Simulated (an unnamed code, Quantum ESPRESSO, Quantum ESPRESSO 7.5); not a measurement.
**Complex bands of MgSe, rock salt type, lattice constant set to 5.535 Å**

Aim: how fast states decay in the gap of MgSe, rock salt type, lattice constant set to 5.535 Å.

Method: plane-wave DFT, LDA, GBRV ultrasoft pseudopotentials (cross-check by the unnamed code with PAW datasets), in Quantum ESPRESSO 7.5.

This is a report of a sequence of runs, with most program output left out.

The structure was built from a prototype and need not be the compound's stable phase.

## 1. The structure

It takes space group Fm-3m (No. 225, cubic). Conventional cell: a = 5.535 Å, b = 5.535 Å, c = 5.535 Å, α = 90.00°, β = 90.00°, γ = 90.00°. Mg has 6 Se at 2.77 Å nearest. Se has 6 Mg at 2.77 Å nearest. Farther neighbours and most contacts between anions are not listed.

## 2. Ground state

pwcond needs a cell whose third axis lies along the current and stands perpendicular to the other two.

Input file scf.in:

```
&control
  prefix = 'scf'
  outdir = './out'
  pseudo_dir = './pseudo'
  calculation = 'scf'
  tprnfor = .true.
/
&system
  ibrav = 0
  nat = 4
  ntyp = 2
  ecutwfc = 40
  ecutrho = 200
  occupations = 'fixed'
  nbnd = 20
/
&electrons
  conv_thr = 1e-09
  mixing_beta = 0.6
  electron_maxstep = 120
/
ATOMIC_SPECIES
  Mg  24.3050  mg_lda_v1.4.uspp.F.UPF
  Se  78.9710  se_lda_v1.uspp.F.UPF
CELL_PARAMETERS angstrom
  3.91383603386754 0.00000000000000 0.00000000000000
  0.00000000000000 3.91383603386754 0.00000000000000
  0.00000000000000 0.00000000000000 5.53500000000000
ATOMIC_POSITIONS crystal
  Mg  0.000000000000 0.000000000000 0.000000000000
  Se  0.500000000000 0.500000000000 0.000000000000
  Mg  0.500000000000 0.500000000000 0.500000000000
  Se  0.000000000000 0.000000000000 0.500000000000
K_POINTS automatic
  6 6 6 0 0 0
```

The run is started by

```bash
$ OMP_NUM_THREADS=1 mpirun -n 2 pw.x -nk 2 -in scf.in > scf.out
```

This step gave:

- free energy: -4583.3845 eV
- valence top, on the run's zero: 5.451 eV
- conduction bottom, on the run's zero: 7.026 eV
- gap by band count: 1.576 eV

The run needed 8 iterations to bring the estimated error under 1e-09 Ry.

## 3. Complex band structure

ikind = 0 solves one period of the crystal for all kz, real and complex, at each energy and k across. ewind and epsproj trim the two-dimensional plane-wave basis; nz1 sets the subslabs.

Input file cbs.in:

```
&inputcond
  outdir = './out'
  prefixl = 'scf'
  band_file = 'cbs'
  ikind = 0
  ewind = 4.0
  epsproj = 1e-05
  nz1 = 7
  energy0 = 7.44
  denergy = -0.24
/
4
  0.00000000 0.00000000 1.00000000
  0.50000000 0.00000000 1.00000000
  0.50000000 0.50000000 1.00000000
  0.25000000 0.00000000 1.00000000
40
```

The run is started by

```bash
$ OMP_NUM_THREADS=1 mpirun -n 2 pwcond.x -in cbs.in > cbs.out
```

Numbers from this step:

- peak of the smallest κ at the zone centre: 0.135 Å⁻¹
- energy of the peak at the zone centre: 0.96 eV
- peak of the smallest κ at (1/2, 0): 0.275 Å⁻¹
- peak of the smallest κ at (1/2, 1/2): 0.251 Å⁻¹
- peak of the smallest κ at (1/4, 0): 0.294 Å⁻¹

K across = (0, 0) in the cell's reciprocal vectors; values within 0.0025 1/Å of each other count once, columns are sorted by size at each energy, a dash where no further value was kept. Table of Im kz of the slowest decaying states by energy, zero at the highest filled level of the SCF mesh:

| energy (eV) | decay 1 (Å⁻¹) | decay 2 (Å⁻¹) | decay 3 (Å⁻¹) |
| --- | --- | --- | --- |
| -1.92 | 0.31 | 0.611 | 1.27 |
| -1.68 | 0.593 | 1.25 | 1.78 |
| -1.20 | 0.553 | 1.19 | 1.75 |
| -0.96 | 0.531 | 1.17 | 1.73 |
| -0.72 | 0.507 | 1.14 | 1.72 |
| -0.24 | 0.456 | 1.08 | 1.69 |
| 0.00 | 0.01 | 0.014 | 0.427 |
| 0.24 | 0.089 | 0.218 | 0.395 |
| 0.72 | 0.13 | 0.319 | 0.349 |
| 0.96 | 0.135 | 0.273 | 0.387 |
| 1.20 | 0.133 | 0.214 | 0.417 |
| 1.68 | 0.105 | 0.459 | 0.804 |
| 1.92 | 0.071 | 0.473 | 0.762 |
| 2.16 | 0.483 | 0.718 | 1.49 |
| 2.64 | 0.497 | 0.62 | 1.44 |
| 2.88 | 0.5 | 0.564 | 1.42 |
| 3.36 | 0.43 | 0.499 | 1.37 |
| 3.60 | 0.343 | 0.497 | 1.35 |
| 3.84 | 0.225 | 0.492 | 1.32 |
| 4.32 | 0.063 | 0.478 | 1.27 |
| 4.56 | 0.095 | 0.468 | 1.24 |
| 4.80 | 0.112 | 0.456 | 1.22 |
| 5.28 | 0.124 | 0.427 | 1.16 |
| 5.52 | 0.122 | 0.41 | 1.13 |
| 5.76 | 0.115 | 0.389 | 1.10 |
| 6.24 | 0.078 | 0.338 | 1.03 |
| 6.48 | 0.03 | 0.306 | 0.996 |
| 6.72 | 0.267 | 0.961 | 0.968 |
| 7.20 | 0.145 | 0.887 | 0.894 |
| 7.44 | 0.055 | 0.849 | 0.854 |

K across = (0, 0) in the cell's reciprocal vectors. The Re kz of states that move upwards by energy, zero at the highest filled level of the SCF mesh:

| energy (eV) | channel 1 (Å⁻¹) | channel 2 (Å⁻¹) | channel 3 (Å⁻¹) | channel 4 (Å⁻¹) |
| --- | --- | --- | --- | --- |
| -1.92 | -0.412 | - | - | - |
| -1.20 | -0.281 | 0.462 | 0.462 | - |
| -0.48 | -0.353 | -0.353 | -0.151 | - |
| 0.00 | - | - | - | - |
| 0.72 | - | - | - | - |
| 1.44 | - | - | - | - |
| 2.16 | 0.0518 | 0.273 | - | - |
| 2.88 | 0.191 | 0.418 | - | - |
| 3.36 | 0.263 | 0.499 | - | - |
| 4.08 | -0.498 | 0.130 | 0.393 | - |
| 4.80 | 0.472 | - | - | - |
| 5.52 | -0.475 | - | - | - |
| 6.00 | -0.370 | - | - | - |
| 6.72 | -0.374 | -0.222 | 0.521 | - |
| 7.44 | -0.510 | -0.276 | 0.0819 | 0.0819 |

K across = (1/2, 0) in the cell's reciprocal vectors; values within 0.0025 1/Å of each other count once, columns are sorted by size at each energy, a dash where no further value was kept. Im kz of the slowest decaying states against energy, zero at the highest filled level of the SCF mesh:

| energy (eV) | decay 1 (Å⁻¹) | decay 2 (Å⁻¹) | decay 3 (Å⁻¹) |
| --- | --- | --- | --- |
| -1.92 | 0.981 | 1.18 | 2.08 |
| -1.44 | 0.862 | 1.14 | 2.04 |
| -0.96 | 0.679 | 1.08 | 2.00 |
| -0.48 | 0.063 | 0.323 | 1.03 |
| -0.24 | 0.144 | 0.567 | 1.00 |
| 0.00 | 0.187 | 0.648 | 0.977 |
| 0.24 | 0.217 | 0.69 | 0.95 |
| 0.72 | 0.254 | 0.728 | 0.892 |
| 1.20 | 0.272 | 0.737 | 0.833 |
| 1.68 | 0.275 | 0.729 | 0.77 |
| 2.16 | 0.263 | 0.704 | 0.711 |
| 2.64 | 0.235 | 0.634 | 0.683 |
| 2.88 | 0.212 | 0.596 | 0.666 |
| 3.36 | 0.138 | 0.513 | 0.626 |
| 3.84 | 0.415 | 0.578 | 1.62 |
| 4.32 | 0.278 | 0.519 | 1.57 |
| 4.80 | 0.101 | 0.446 | 1.53 |
| 5.28 | 0.079 | 0.349 | 1.48 |
| 5.76 | 0.193 | 1.44 | 2.19 |
| 6.00 | 0.054 | 1.41 | 2.18 |
| 6.48 | 0.048 | 0.145 | 1.36 |
| 6.96 | 0.069 | 0.092 | 0.158 |
| 7.44 | 0.138 | 0.188 | 1.25 |

K across = (1/2, 1/2) in the cell's reciprocal vectors; values within 0.0025 1/Å of each other count once, columns are sorted by size at each energy, a dash where no further value was kept. The Im kz of the slowest decaying states by energy, zero at the highest filled level of the SCF mesh:

| energy (eV) | decay 1 (Å⁻¹) | decay 2 (Å⁻¹) | decay 3 (Å⁻¹) |
| --- | --- | --- | --- |
| -1.92 | 2.05 | 2.23 | - |
| -1.44 | 0.157 | 0.167 | 2.02 |
| -0.96 | 0.229 | 0.264 | 1.99 |
| -0.48 | 0.25 | 0.313 | 1.96 |
| -0.24 | 0.251 | 0.329 | 1.94 |
| 0.00 | 0.246 | 0.34 | 1.93 |
| 0.24 | 0.237 | 0.347 | 1.91 |
| 0.72 | 0.205 | 0.354 | 1.88 |
| 1.20 | 0.144 | 0.35 | 1.85 |
| 1.68 | 0.336 | 1.82 | 1.93 |
| 2.16 | 0.314 | 1.79 | 1.87 |
| 2.64 | 0.282 | 1.75 | 1.81 |
| 2.88 | 0.261 | 1.74 | 1.78 |
| 3.36 | 0.205 | 1.70 | 1.73 |
| 3.84 | 0.11 | 1.67 | 1.84 |
| 4.32 | 0.042 | 1.61 | 1.63 |
| 4.80 | 0.102 | 1.55 | 1.60 |
| 5.28 | 0.118 | 1.50 | 1.56 |
| 5.76 | 0.114 | 1.43 | 1.53 |
| 6.00 | 0.105 | 1.40 | 1.51 |
| 6.48 | 0.064 | 1.34 | 1.47 |
| 6.96 | 1.27 | 1.43 | 1.59 |
| 7.44 | 1.21 | 1.39 | 1.55 |

K across = (1/4, 0) in the cell's reciprocal vectors; values within 0.0025 1/Å of each other count once, columns are sorted by size at each energy, a dash where no further value was kept. Table of Im kz of the slowest decaying states by energy, zero at the highest filled level of the SCF mesh:

| energy (eV) | decay 1 (Å⁻¹) | decay 2 (Å⁻¹) | decay 3 (Å⁻¹) |
| --- | --- | --- | --- |
| -1.92 | 0.104 | 0.511 | 0.934 |
| -1.68 | 0.135 | 0.395 | 0.906 |
| -1.20 | 0.141 | 0.847 | 1.40 |
| -0.96 | 0.115 | 0.817 | 1.37 |
| -0.72 | 0.016 | 0.787 | 1.35 |
| -0.24 | 0.067 | 0.725 | 1.29 |
| 0.00 | 0.15 | 0.158 | 0.693 |
| 0.24 | 0.205 | 0.305 | 0.661 |
| 0.72 | 0.258 | 0.456 | 0.593 |
| 0.96 | 0.274 | 0.505 | 0.557 |
| 1.20 | 0.285 | 0.519 | 0.547 |
| 1.68 | 0.294 | 0.436 | 0.617 |
| 1.92 | 0.293 | 0.389 | 0.652 |
| 2.16 | 0.289 | 0.335 | 0.692 |
| 2.64 | 0.186 | 0.268 | 0.774 |
| 2.88 | 0.251 | 0.759 | 1.02 |
| 3.36 | 0.193 | 0.726 | 0.962 |
| 3.60 | 0.14 | 0.707 | 0.932 |
| 3.84 | 0.686 | 0.896 | 0.901 |
| 4.32 | 0.031 | 0.148 | 0.639 |
| 4.56 | 0.089 | 0.182 | 0.613 |
| 4.80 | 0.105 | 0.198 | 0.585 |
| 5.28 | 0.088 | 0.206 | 0.521 |
| 5.52 | 0.042 | 0.2 | 0.484 |
| 5.76 | 0.189 | 0.442 | 0.611 |
| 6.24 | 0.138 | 0.144 | 0.344 |
| 6.48 | 0.099 | 0.197 | 0.277 |
| 6.72 | 0.185 | 0.201 | 0.387 |
| 7.20 | 0.111 | 0.14 | 1.51 |
| 7.44 | 0.044 | 0.163 | 1.49 |

## 4. Complex bands with pwcond.x, with ewind = 2.0 and epsproj = 0.001

A sensitivity test on the input.

cbs.w.in is the input of step 3 with these lines changed:

```diff
@@ -3,6 +3,6 @@
   prefixl = 'scf'
-  band_file = 'cbs'
+  band_file = 'cbs.w'
   ikind = 0
-  ewind = 4.0
-  epsproj = 1e-05
+  ewind = 2.0
+  epsproj = 0.001
   nz1 = 7
```

The run is started by

```bash
$ OMP_NUM_THREADS=1 mpirun -n 2 pwcond.x -in cbs.w.in > cbs.w.out
```

The changed values were drawn from a wide range, not chosen for quality; the comparison shows what they did here together.

Beside the run it was changed from:

| quantity | this run | unchanged run | difference |
| --- | --- | --- | --- |
| peak of the smallest κ at the zone centre (Å⁻¹) | 0.135 | 0.135 | 0 |
| peak of the smallest κ at (1/2, 0) (Å⁻¹) | 0.274 | 0.275 | -0.0010 |
| peak of the smallest κ at (1/2, 1/2) (Å⁻¹) | 0.251 | 0.251 | 0 |

The physical values in this table move by up to 0.36 %.

## 5. The same in the unnamed code

A second code with its own PAW datasets, on the same atoms.

Level of this step: plane-wave DFT, LDA, unnamed-code PAW (unnamed code).

Input file input.yaml:

```yaml
crystal:
  lattice:
    - [3.9138360339, 0.0, 0.0]
    - [0.0, 3.9138360339, 0.0]
    - [0.0, 0.0, 5.535]
  atoms:
    - { symbol: Mg, position: [0.0, 0.0, 0.0] }
    - { symbol: Se, position: [0.5, 0.5, 0.0] }
    - { symbol: Mg, position: [0.5, 0.5, 0.5] }
    - { symbol: Se, position: [0.0, 0.0, 0.5] }
kpoints:
  mp_grid: { grid: [6, 6, 6] }
hamiltonian:
  xc: lda
scf:
  occupations: { method: fixed }
  convergence: { dr2_threshold: 1.0e-09 }
output:
  transmission:
    leads: [[0, 0]]
    kpoints: [[0, 0], [0.5, 0], [0.5, 0.5], [0.25, 0]]
    e_range: [-1.92, 7.44]
    de: 0.24
```

The run is started by

```bash
$ dft run input.yaml --threads 2 --pin off --max-ram 4096MiB --backend cpu --events-out ev --progress --plain --runs-dir out
```

Wall time 25 s (2 threads); peak memory 0.5 GiB.

Numbers from this step:

| Item | Value |
| --- | --- |
| free energy | -14574.7929 eV |
| gap by band count | 1.586 eV |
| symmetry operations | 32 |
| slowest decay at the grid energy nearest mid-gap | 0.1296 Å⁻¹ |
| peak of the smallest κ at the zone centre | 0.1348 Å⁻¹ |
| peak of the smallest κ at (1/2, 0) | 0.2757 Å⁻¹ |
| peak of the smallest κ at (1/2, 1/2) | 0.2513 Å⁻¹ |
| peak of the smallest κ at (1/4, 0) | 0.2949 Å⁻¹ |
| valence top, on the run's zero | 6.929 eV |

K across = (0, 0) in the cell's reciprocal vectors; values within 0.0025 1/Å of each other count once, columns are sorted by size at each energy, a dash where no further value was kept. Im kz of the slowest decaying states against energy, zero at the highest filled level of the SCF mesh:

| energy (eV) | decay 1 (Å⁻¹) | decay 2 (Å⁻¹) | decay 3 (Å⁻¹) |
| --- | --- | --- | --- |
| -1.92 | 0.312 | 0.612 | 1.27 |
| -1.44 | 0.574 | 1.22 | - |
| -0.96 | 0.532 | 1.17 | - |
| -0.48 | 0.484 | 1.11 | - |
| -0.24 | 0.457 | 1.08 | - |
| 0.00 | 0.00334 | 0.428 | 1.05 |
| 0.24 | 0.0885 | 0.218 | 0.397 |
| 0.72 | 0.130 | 0.321 | 0.349 |
| 1.20 | 0.133 | 0.217 | 0.418 |
| 1.68 | 0.105 | 0.459 | 0.807 |
| 2.16 | 0.484 | 0.721 | 1.49 |
| 2.64 | 0.497 | 0.622 | 1.44 |
| 2.88 | 0.500 | 0.567 | 1.42 |
| 3.36 | 0.434 | 0.500 | 1.37 |
| 3.84 | 0.232 | 0.493 | 1.32 |
| 4.32 | 0.0631 | 0.479 | 1.27 |
| 4.80 | 0.112 | 0.458 | 1.22 |
| 5.28 | 0.125 | 0.429 | 1.16 |
| 5.76 | 0.115 | 0.390 | 1.10 |
| 6.00 | 0.101 | 0.367 | 1.06 |
| 6.48 | 0.0306 | 0.307 | 0.996 |
| 6.96 | 0.219 | 0.924 | 0.932 |
| 7.44 | 0.0514 | 0.849 | 0.855 |

K across = (0, 0) in the cell's reciprocal vectors. Re kz of states that move upwards against energy, zero at the highest filled level of the SCF mesh:

| energy (eV) | channel 1 (Å⁻¹) | channel 2 (Å⁻¹) | channel 3 (Å⁻¹) | channel 4 (Å⁻¹) |
| --- | --- | --- | --- | --- |
| -1.92 | -0.413 | - | - | - |
| -1.44 | -0.325 | 0.321 | 0.321 | - |
| -1.20 | -0.282 | 0.460 | 0.460 | - |
| -0.72 | -0.457 | -0.457 | -0.197 | - |
| -0.48 | -0.354 | -0.354 | -0.152 | - |
| 0.00 | - | - | - | - |
| 0.24 | - | - | - | - |
| 0.72 | - | - | - | - |
| 0.96 | - | - | - | - |
| 1.44 | - | - | - | - |
| 1.92 | 0.205 | - | - | - |
| 2.16 | 0.0511 | 0.271 | - | - |
| 2.64 | 0.153 | 0.373 | - | - |
| 2.88 | 0.191 | 0.416 | - | - |
| 3.36 | 0.263 | 0.498 | - | - |
| 3.60 | 0.300 | 0.538 | - | - |
| 4.08 | -0.499 | 0.117 | 0.393 | - |
| 4.56 | 0.388 | - | - | - |
| 4.80 | 0.469 | - | - | - |
| 5.28 | -0.535 | - | - | - |
| 5.52 | -0.477 | - | - | - |
| 6.00 | -0.372 | - | - | - |
| 6.24 | -0.323 | - | - | - |
| 6.72 | -0.375 | -0.224 | 0.521 | - |
| 6.96 | -0.336 | -0.171 | 0.562 | - |
| 7.44 | -0.510 | -0.276 | 0.0761 | 0.0761 |

K across = (1/2, 0) in the cell's reciprocal vectors; values within 0.0025 1/Å of each other count once, columns are sorted by size at each energy, a dash where no further value was kept. Table of Im kz of the slowest decaying states by energy, zero at the highest filled level of the SCF mesh:

| energy (eV) | decay 1 (Å⁻¹) | decay 2 (Å⁻¹) | decay 3 (Å⁻¹) |
| --- | --- | --- | --- |
| -1.92 | 0.982 | 1.19 | - |
| -1.68 | 0.927 | 1.16 | - |
| -1.20 | 0.786 | 1.11 | - |
| -0.96 | 0.681 | 1.09 | - |
| -0.72 | 0.498 | 1.06 | - |
| -0.24 | 0.144 | 0.567 | 1.01 |
| 0.00 | 0.187 | 0.648 | 0.979 |
| 0.24 | 0.217 | 0.690 | 0.951 |
| 0.72 | 0.255 | 0.729 | 0.894 |
| 0.96 | 0.266 | 0.736 | 0.864 |
| 1.20 | 0.273 | 0.738 | 0.834 |
| 1.68 | 0.275 | 0.730 | 0.772 |
| 1.92 | 0.271 | 0.722 | 0.739 |
| 2.16 | 0.264 | 0.706 | 0.712 |
| 2.64 | 0.236 | 0.635 | 0.684 |
| 2.88 | 0.213 | 0.597 | 0.667 |
| 3.36 | 0.140 | 0.515 | 0.627 |
| 3.60 | 0.0590 | 0.468 | 0.604 |
| 3.84 | 0.416 | 0.579 | - |
| 4.32 | 0.281 | 0.520 | - |
| 4.56 | 0.154 | 0.486 | - |
| 4.80 | 0.100 | 0.447 | - |
| 5.28 | 0.0798 | 0.351 | 1.48 |
| 5.52 | 0.286 | 1.46 | - |
| 5.76 | 0.196 | 1.44 | - |
| 6.24 | 0.119 | 1.39 | - |
| 6.48 | 0.0484 | 0.145 | 1.36 |
| 6.72 | 0.0683 | 0.156 | 1.33 |
| 7.20 | 0.0546 | 0.151 | 0.157 |
| 7.44 | 0.138 | 0.189 | 1.25 |

K across = (1/2, 1/2) in the cell's reciprocal vectors; values within 0.0025 1/Å of each other count once, columns are sorted by size at each energy, a dash where no further value was kept. Im kz of the slowest decaying states against energy, zero at the highest filled level of the SCF mesh:

| energy (eV) | decay 1 (Å⁻¹) | decay 2 (Å⁻¹) | decay 3 (Å⁻¹) |
| --- | --- | --- | --- |
| -1.92 | - | - | - |
| -1.68 | 0.0106 | - | - |
| -1.44 | 0.156 | 0.166 | - |
| -1.20 | 0.203 | 0.225 | - |
| -0.96 | 0.229 | 0.264 | - |
| -0.72 | 0.243 | 0.293 | - |
| -0.48 | 0.250 | 0.314 | - |
| -0.24 | 0.251 | 0.329 | - |
| 0.00 | 0.247 | 0.340 | - |
| 0.24 | 0.238 | 0.348 | - |
| 0.72 | 0.206 | 0.354 | - |
| 0.96 | 0.181 | 0.354 | - |
| 1.20 | 0.146 | 0.350 | - |
| 1.44 | 0.0921 | 0.345 | - |
| 1.68 | 0.337 | - | - |
| 1.92 | 0.328 | - | - |
| 2.16 | 0.315 | - | - |
| 2.40 | 0.300 | - | - |
| 2.64 | 0.283 | - | - |
| 2.88 | 0.262 | - | - |
| 3.12 | 0.237 | - | - |
| 3.36 | 0.207 | - | - |
| 3.60 | 0.168 | - | - |
| 3.84 | 0.114 | - | - |
| 4.08 | - | - | - |
| 4.32 | 0.0412 | - | - |
| 4.56 | 0.0820 | - | - |
| 4.80 | 0.102 | - | - |
| 5.28 | 0.118 | 1.49 | - |
| 5.52 | 0.119 | 1.46 | - |
| 5.76 | 0.115 | 1.43 | - |
| 6.00 | 0.105 | 1.40 | - |
| 6.24 | 0.0901 | 1.37 | 1.49 |
| 6.48 | 0.0644 | 1.34 | 1.47 |
| 6.72 | 1.31 | 1.45 | - |
| 6.96 | 1.27 | 1.43 | - |
| 7.20 | 1.24 | 1.41 | - |
| 7.44 | 1.20 | 1.39 | - |

K across = (1/4, 0) in the cell's reciprocal vectors; values within 0.0025 1/Å of each other count once, columns are sorted by size at each energy, a dash where no further value was kept. Im kz of the slowest decaying states against energy, zero at the highest filled level of the SCF mesh:

| energy (eV) | decay 1 (Å⁻¹) | decay 2 (Å⁻¹) | decay 3 (Å⁻¹) |
| --- | --- | --- | --- |
| -1.92 | 0.103 | 0.513 | 0.936 |
| -1.44 | 0.146 | 0.216 | 0.878 |
| -0.96 | 0.116 | 0.819 | 1.38 |
| -0.48 | 0.758 | 1.32 | 1.37 |
| -0.24 | 0.0654 | 0.727 | 1.29 |
| 0.00 | 0.150 | 0.158 | 0.695 |
| 0.24 | 0.205 | 0.305 | 0.662 |
| 0.72 | 0.258 | 0.456 | 0.594 |
| 1.20 | 0.285 | 0.521 | 0.547 |
| 1.68 | 0.295 | 0.438 | 0.618 |
| 2.16 | 0.290 | 0.337 | 0.692 |
| 2.64 | 0.189 | 0.269 | 0.775 |
| 2.88 | 0.251 | 0.760 | 1.02 |
| 3.36 | 0.194 | 0.727 | 0.962 |
| 3.84 | 0.687 | 0.897 | 0.902 |
| 4.32 | 0.0279 | 0.149 | 0.640 |
| 4.80 | 0.105 | 0.199 | 0.586 |
| 5.28 | 0.0888 | 0.207 | 0.522 |
| 5.76 | 0.190 | 0.445 | 0.611 |
| 6.00 | 0.172 | 0.317 | 0.399 |
| 6.48 | 0.101 | 0.197 | 0.279 |
| 6.96 | 0.184 | 0.292 | - |
| 7.44 | 0.0435 | 0.162 | 1.49 |

## 6. By hand

T falls as exp(−2κd). With κ = 0.131 1/Å, 10 Å of barrier pass exp(−2 × 0.131 × 10) = 0.072 of that channel, interfaces aside.

## 7. Outcome

```
gap on the SCF mesh                                                  : 1.58 eV
smallest κ at mid-gap among the four k points, at the zone centre    : 0.131 Å⁻¹
peak of the smallest κ in the stop band at the zone centre           : 0.135 Å⁻¹
peak of the smallest κ in the stop band at (1/2, 0)                  : 0.275 Å⁻¹
peak of the smallest κ in the stop band at (1/2, 1/2)                : 0.251 Å⁻¹
peak of the smallest κ in the stop band at (1/4, 0)                  : 0.294 Å⁻¹
energy of the peak at the zone centre, over the highest filled level : 0.96 eV
peak at the zone centre by unnamed                                   : 0.135 Å⁻¹
```

In words: With a gap of 1.58 eV on the mesh, the smallest κ at mid-gap among the four k points, at the zone centre is 0.131 Å⁻¹ (LDA, GBRV ultrasoft). For a barrier with the Fermi level at mid-gap the slowest state found, at the zone centre, loses a factor of ten in probability every 8.8 Å or so. Stop bands away from the zone centre are mostly wider than the gap, so their peaks can lie above the conduction bottom. At the zone centre pwcond's peak is 0.135 and the unnamed code's 0.135 1/Å, 0 % apart. The cell is the a/√2 one, turned by 45°, with two primitive cells, so X along [001] folds onto kz = 0. A semilocal gap is too small, often by a third to a half and by more in narrow-gap crystals, so real barriers decay faster. Spin-orbit coupling is left out; depending on the atoms that carry the levels of interest, it can split and shift them by tens to hundreds of meV.

[Logs are printed without paths, hosts, clocks, repeated set-up lines and the standing remarks that a program may print on its own settings, such as how far it seeks lower states.]

[Hosts, paths, dates, database ids (printed as entryN), source tags and the programs' standing remarks are cut or masked in the printed files.]

[Maps of the electrostatic potential energy from the unnamed code leave out the sawtooth potential of an applied field or a dipole correction, so their vacuum need not be flat; planar profiles and work functions include it.]
